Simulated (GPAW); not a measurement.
**Si K ELNES/XANES of SiC (Moissanite, P6_3mc) from DFT**

How does the Si K edge of SiC (Moissanite, P6_3mc) move when the bonds are compressed or stretched?

Calculated with GPAW 26.7.0; X-ray absorption from dipole matrix elements to empty bands, plane-wave PAW LDA.

## 1. Set-up

It takes space group P6_3mc (No. 186, hexagonal). The conventional cell has a = 3.076 Å, b = 3.076 Å, c = 5.048 Å, α = 90.00°, β = 90.00°, γ = 120.00°. Nearest to Si lie 4 C at 1.87 to 1.94 Å. Nearest to C lie 4 Si at 1.87 to 1.94 Å. Farther neighbours are not listed.

## 2. Ground state of the crystal

The ground state comes first: it tells whether the system has a gap, which decides how the excited electron is treated.

Contents of scf.py:

```python
import numpy as np
from ase import Atoms
from ase.parallel import parprint, paropen
from gpaw import GPAW, PW, FermiDirac, Mixer, MixerDif, setup_paths
from gpaw.test import gen
setup_paths.insert(0, '.')
gen('Si', name='nch1s', xcname='LDA', corehole=(1, 0, 0), write_xml=True)
from gpaw.mpi import world
world.barrier()

atoms = Atoms('Si2C2',
    cell=[[3.076, 0, 0],
     [-1.538, 2.66389414, 0],
     [0, 0, 5.048]],
    scaled_positions=[[0.66666667, 0.33333333, 0.5],
     [0.33333333, 0.66666667, 0],
     [0.66666667, 0.33333333, 0.885],
     [0.33333333, 0.66666667, 0.385]],
    pbc=True)
atoms.calc = calc = GPAW(legacy_gpaw=True, mode=PW(430, force_complex_dtype=True), xc='LDA', setups={0: 'nch1s'},
    kpts={'size': (9, 9, 5), 'gamma': True}, occupations=FermiDirac(0.05),
    charge=0, mixer=Mixer(0.1, 5, 50), maxiter=150,
    convergence={'density': 0.0001, 'eigenstates': 1e-6}, txt='scf.txt')
energy = atoms.get_potential_energy() + calc.get_reference_energy()
ef = calc.get_fermi_level()
out = dict(energy=energy, fermi=ef, forces=atoms.get_forces().tolist())
parprint(f'all-electron energy {energy:.4f} eV, Fermi level {ef:.4f} eV')
ev = np.array([[calc.get_eigenvalues(k, s) for k in range(len(calc.get_ibz_k_points()))] for s in range(calc.get_number_of_spins())])
out['homo'], out['lumo'], out['counts'] = ev[ev < ef].max(), ev[ev > ef].min(), sorted(set((ev < ef).sum((0, 2)).tolist()))
out['filled'] = (ev[:, 0] < ef).sum(1).tolist()
import json
with paropen('out.json', 'w') as f:
    json.dump(out, f)
```

Launch:

```bash
$ OMP_NUM_THREADS=1 mpirun -n 4 gpaw python scf.py
```

Numbers of over 12 decimals in the logs are rounded to 6 here.

The log of the run:

```text
Input parameters:
  convergence: {density: 0.0001,
                eigenstates: 1e-06}
  kpts: {gamma: True,
         size: (9, 9, 5)}
  maxiter: 150
  mixer: {backend: pulay,
          beta: 0.1,
          method: separate,
          nmaxold: 5,
          weight: 50}
  mode: {ecut: 430.0,
         force_complex_dtype: True,
         name: pw}
  occupations: {fixmagmom: False,
                name: fermi-dirac,
                width: 0.05}
  setups: {0: nch1s}

Initialize ...

[... PAW data sets ...]

Reference energy: -17755.031450  # eV

Spin-paired calculation

[... convergence settings ...]
Symmetries present (total): 4
  [... symmetry matrices ...]

405 k-points: 9 x 9 x 5 Monkhorst-Pack grid
73 k-points in the irreducible part of the Brillouin zone
       k-points in crystal coordinates                weights
   0:     0.00000000    0.00000000    0.00000000          1/405
   1:     0.00000000    0.00000000    0.20000000          2/405
   2:     0.00000000    0.00000000    0.40000000          2/405
   3:     0.11111111    0.00000000   -0.40000000          6/405
   4:     0.11111111    0.00000000   -0.20000000          6/405
   5:     0.11111111    0.00000000    0.00000000          6/405
   6:     0.11111111    0.00000000    0.20000000          6/405
   7:     0.11111111    0.00000000    0.40000000          6/405
   8:     0.11111111    0.11111111    0.00000000          6/405
   9:     0.11111111    0.11111111    0.20000000          8/405
          ...
  72:     0.44444444    0.44444444    0.40000000          4/405

Wave functions: Plane wave expansion
  Cutoff energy: 430.000 eV
  Number of coefficients (min, max): 822, 854
  Pulay-stress correction: 0.000000 eV/Ang^3 (de/decut=0.000000)
  Using FFTW library
  Wavefunction extrapolation:
    Improved wavefunction reuse through dual PAW basis

Occupation numbers: Fermi-Dirac:
  width: 0.0500  # eV

Eigensolver
   Davidson(niter=2)

Densities:
  Coarse grid: 15*15*25 grid
  Fine grid: 30*30*50 grid
  Total Charge: 0.000000

Density mixing:
  Method: separate
  Backend: pulay
  Linear mixing parameter: 0.1
  old densities: 5
  Width of damping distribution: 1.1
  Damping of long wavelength oscillations: 50

[... Hamiltonian set-up ...]
Number of atoms: 4
Number of atomic orbitals: 16
Number of bands in calculation: 14
Number of valence electrons: 16
Bands to converge: occupied

... initialized

Initializing position-dependent things.

Density initialized from atomic densities
Creating initial wave functions:
  14 bands from LCAO basis set

           C

           Si
        C

        Si

Atomic positions and initial magnetic moments

Positions:
   0 Si     1.538000    0.887965    2.524000    ( 0.0000,  0.0000,  0.0000)
   1 Si    -0.000000    1.775929    0.000000    ( 0.0000,  0.0000,  0.0000)
   2 C      1.538000    0.887965    4.467480    ( 0.0000,  0.0000,  0.0000)
   3 C     -0.000000    1.775929    1.943480    ( 0.0000,  0.0000,  0.0000)

Unit cell:
           periodic     x           y           z      points  spacing
  1. axis:    yes    3.076000    0.000000    0.000000    15     0.1776
  2. axis:    yes   -1.538000    2.663894    0.000000    15     0.1776
  3. axis:    yes    0.000000    0.000000    5.048000    25     0.2019

  Lengths:   3.076000   3.076000   5.048000
  Angles:   90.000000  90.000000 120.000000

Effective grid spacing dv^(1/3) = 0.1945

iter:   1   -36.581124
iter:   2   -35.089517   -1.65  -0.56
iter:   3   -33.087288   -0.82  -0.66
iter:   4   -33.080275   -1.99  -1.14
iter:   5   -33.073140   -2.04  -1.44
iter:   6   -33.056862   -2.83  -1.69
iter:   7   -33.053469   -3.78  -2.12
iter:   8   -33.053455c  -4.06  -2.69
iter:   9   -33.053324c  -4.43  -2.81
iter:  10   -33.053239c  -5.37  -2.96
iter:  11   -33.053238c  -6.91c -4.02c

Converged after 11 iterations.

Dipole moment: (0.000048, -0.000195, 1.926872) |e|*Ang

Energy contributions relative to reference atoms: (reference = -17755.031450)

Kinetic:        +32.259104
Potential:      -26.881846
External:        +0.000000
XC:             -38.379872
Entropy (-ST):   -0.000000
Local:           -0.050624
SIC:             +0.000000
--------------------------
Free energy:    -33.053238
Extrapolated:   -33.053238

Showing only first 2 kpts
 Kpt  Band  Eigenvalues  Occupancy
  0     6      8.05795    2.00000
  0     7      8.32300    2.00000
  0     8     12.90624    0.00000
  0     9     14.37860    0.00000

  1     6      7.89329    2.00000
  1     7      7.91695    2.00000
  1     8     13.08396    0.00000
  1     9     14.78405    0.00000

Fermi level: 9.31959

Gap: 2.199 eV
Transition (v -> c):
  (s=0, k=0, n=7, [0.00, 0.00, 0.00]) -> (s=0, k=47, n=8, [0.33, 0.33, 0.00])
Direct/indirect transitions are different
Direct gap: 4.022 eV
Transition at: (s=0, k=60, n=7, [0.44, 0.00, 0.00])

Forces in eV/Ang:
  0 Si   -0.00000    0.30188    0.74785
  1 Si    0.00000   -0.30683    0.74753
  2 C    -0.00000    0.11517   -0.73711
  3 C     0.00000   -0.11026   -0.73599
Scalar-relativistic atomic LDA calculation for Si (Silicon, Z=14)
Core hole in 1s state (1s occupation: 2.0)
450 radial gridpoints.
|------------------------------------------------|
|------------------------------------------------|
[... the atom generator's iteration count ...]

Energy contributions:
-------------------------
Kinetic:     +289.200818
XC:           -19.595459
Potential:   -558.407745
-------------------------
Total:       -288.802385

state      eigenvalue         ekin         rmax
-----------------------------------------------
1s^2.0 :   -65.348349    92.179850        0.073
2s^2.0 :    -5.098251    13.047377        0.456
2p^6.0 :    -3.513548    12.237934        0.387
3s^2.0 :    -0.399754     1.628943        1.773
3p^2.0 :    -0.152955     1.030438        2.146
-----------------------------------------------
(units: Bohr and Hartree)

Generating PAW setup
Kinetic energy of the core from tauc = 284.492433
Cutoffs:
rc(s)=2.000
rc(p)=2.000
rc(d)=2.000
rc(vbar)=1.800
rc(comp)=2.000
rc(nct)=2.000

Kinetic energy of the core states: 283.882055
Charge: 0.0
Core electrons: 10.0
Valence electrons: 4.0
Pseudo-core charge: 0.185992
Shape function alpha=2.500
Pseudo-electron charge 4.425116
state    eigenvalue         norm
--------------------------------
3s(2) :    -0.399754     1.114161
*s    :     0.600246
3p(2) :    -0.152955     1.005401
*p    :     0.847045
*d    :     0.000000
--------------------------------

Diagonalizing with gridspacing h=0.050

state   all-electron     PAW
-------------------------------
3s:      -0.399754    -0.399911
3p:      -0.152955    -0.153089
*d:                    0.032715
*f:                    0.069217
-------------------------------
all-electron energy -17788.0847 eV, Fermi level 9.3196 eV
```

Wall time 6 s (4 MPI ranks of Arm Neoverse V1, shared host); peak memory 0.17 GiB.

The mesh shows a gap of 2.20 eV, so the hole is first treated in a charged cell, without the excited electron.

## 3. Supercell without a hole, the energy reference

The photon energy needs a difference of total energies, so the cell and mesh of the coming hole run are first run without a hole.

scf.py: that of step 2 with these lines changed.

```diff
@@ -10,13 +10,25 @@
 
-atoms = Atoms('Si2C2',
-    cell=[[3.076, 0, 0],
-     [-1.538, 2.66389414, 0],
-     [0, 0, 5.048]],
-    scaled_positions=[[0.66666667, 0.33333333, 0.5],
-     [0.33333333, 0.66666667, 0],
-     [0.66666667, 0.33333333, 0.885],
-     [0.33333333, 0.66666667, 0.385]],
+atoms = Atoms('Si8C8',
+    cell=[[-3.076, 0, -5.048],
+     [3.076, 0, -5.048],
+     [3.076, -5.32778828, 0]],
+    scaled_positions=[[0.41666667, 0.08333333, 0.83333333],
+     [0.41666667, 0.08333333, 0.33333333],
+     [0.91666667, 0.58333333, 0.83333333],
+     [0.91666667, 0.58333333, 0.33333333],
+     [0.83333333, 0.16666667, 0.66666667],
+     [0.83333333, 0.16666667, 0.16666667],
+     [0.33333333, 0.66666667, 0.66666667],
+     [0.33333333, 0.66666667, 0.16666667],
+     [0.22416667, 0.89083333, 0.83333333],
+     [0.22416667, 0.89083333, 0.33333333],
+     [0.72416667, 0.39083333, 0.83333333],
+     [0.72416667, 0.39083333, 0.33333333],
+     [0.64083333, 0.97416667, 0.66666667],
+     [0.64083333, 0.97416667, 0.16666667],
+     [0.14083333, 0.47416667, 0.66666667],
+     [0.14083333, 0.47416667, 0.16666667]],
     pbc=True)
 atoms.calc = calc = GPAW(legacy_gpaw=True, mode=PW(430, force_complex_dtype=True), xc='LDA', setups={0: 'nch1s'},
-    kpts={'size': (9, 9, 5), 'gamma': True}, occupations=FermiDirac(0.05),
+    kpts={'size': (4, 4, 4), 'gamma': True}, occupations=FermiDirac(0.02),
     charge=0, mixer=Mixer(0.1, 5, 50), maxiter=150,
```

The log of the run:

```text
Input parameters:
  convergence: {density: 0.0001,
                eigenstates: 1e-06}
  kpts: {gamma: True,
         size: (4, 4, 4)}
  maxiter: 150
  mixer: {backend: pulay,
          beta: 0.1,
          method: separate,
          nmaxold: 5,
          weight: 50}
  mode: {ecut: 430.0,
         force_complex_dtype: True,
         name: pw}
  occupations: {fixmagmom: False,
                name: fermi-dirac,
[...]
--------------------------------
3s(2) :    -0.399754     1.114161
*s    :     0.600246
3p(2) :    -0.152955     1.005401
*p    :     0.847045
*d    :     0.000000
--------------------------------

Diagonalizing with gridspacing h=0.050

state   all-electron     PAW
-------------------------------
3s:      -0.399754    -0.399911
3p:      -0.152955    -0.153089
*d:                    0.032715
*f:                    0.069217
-------------------------------
all-electron energy -71152.3048 eV, Fermi level 9.0428 eV
[key lines of the parts left out:]
Converged after 14 iterations.
Dipole moment: (-9.227228, 0.000005, -10.901467) |e|*Ang
Free energy:   -132.179041
Fermi level: 9.04279
```

Elapsed: 40 s, on 4 MPI ranks; peak memory 0.28 GiB; 2.6 min of CPU time.

Reference energy: -71152.305 eV with the cores included.

[end of part 1 of 4]

[Banner, clock and machine lines of the logs are left out without a mark of their own.]

[Logs are printed without paths, hosts, clocks, repeated set-up lines and the standing remarks that a program may print on its own settings, such as how far it seeks lower states.]

[Hosts, paths, dates, database ids (printed as entryN), source tags and the programs' standing remarks are cut or masked in the printed files.]

[Lists of maxima count a maximum above −3 eV only where it reaches 4 % of the highest in the window and stands out from its surroundings by 2 % of it (1.5 % where it reaches 55 %); shoulders and weaker maxima are passed over, and of the rest the first, up to two pre-edge ones and the few strongest are named.]
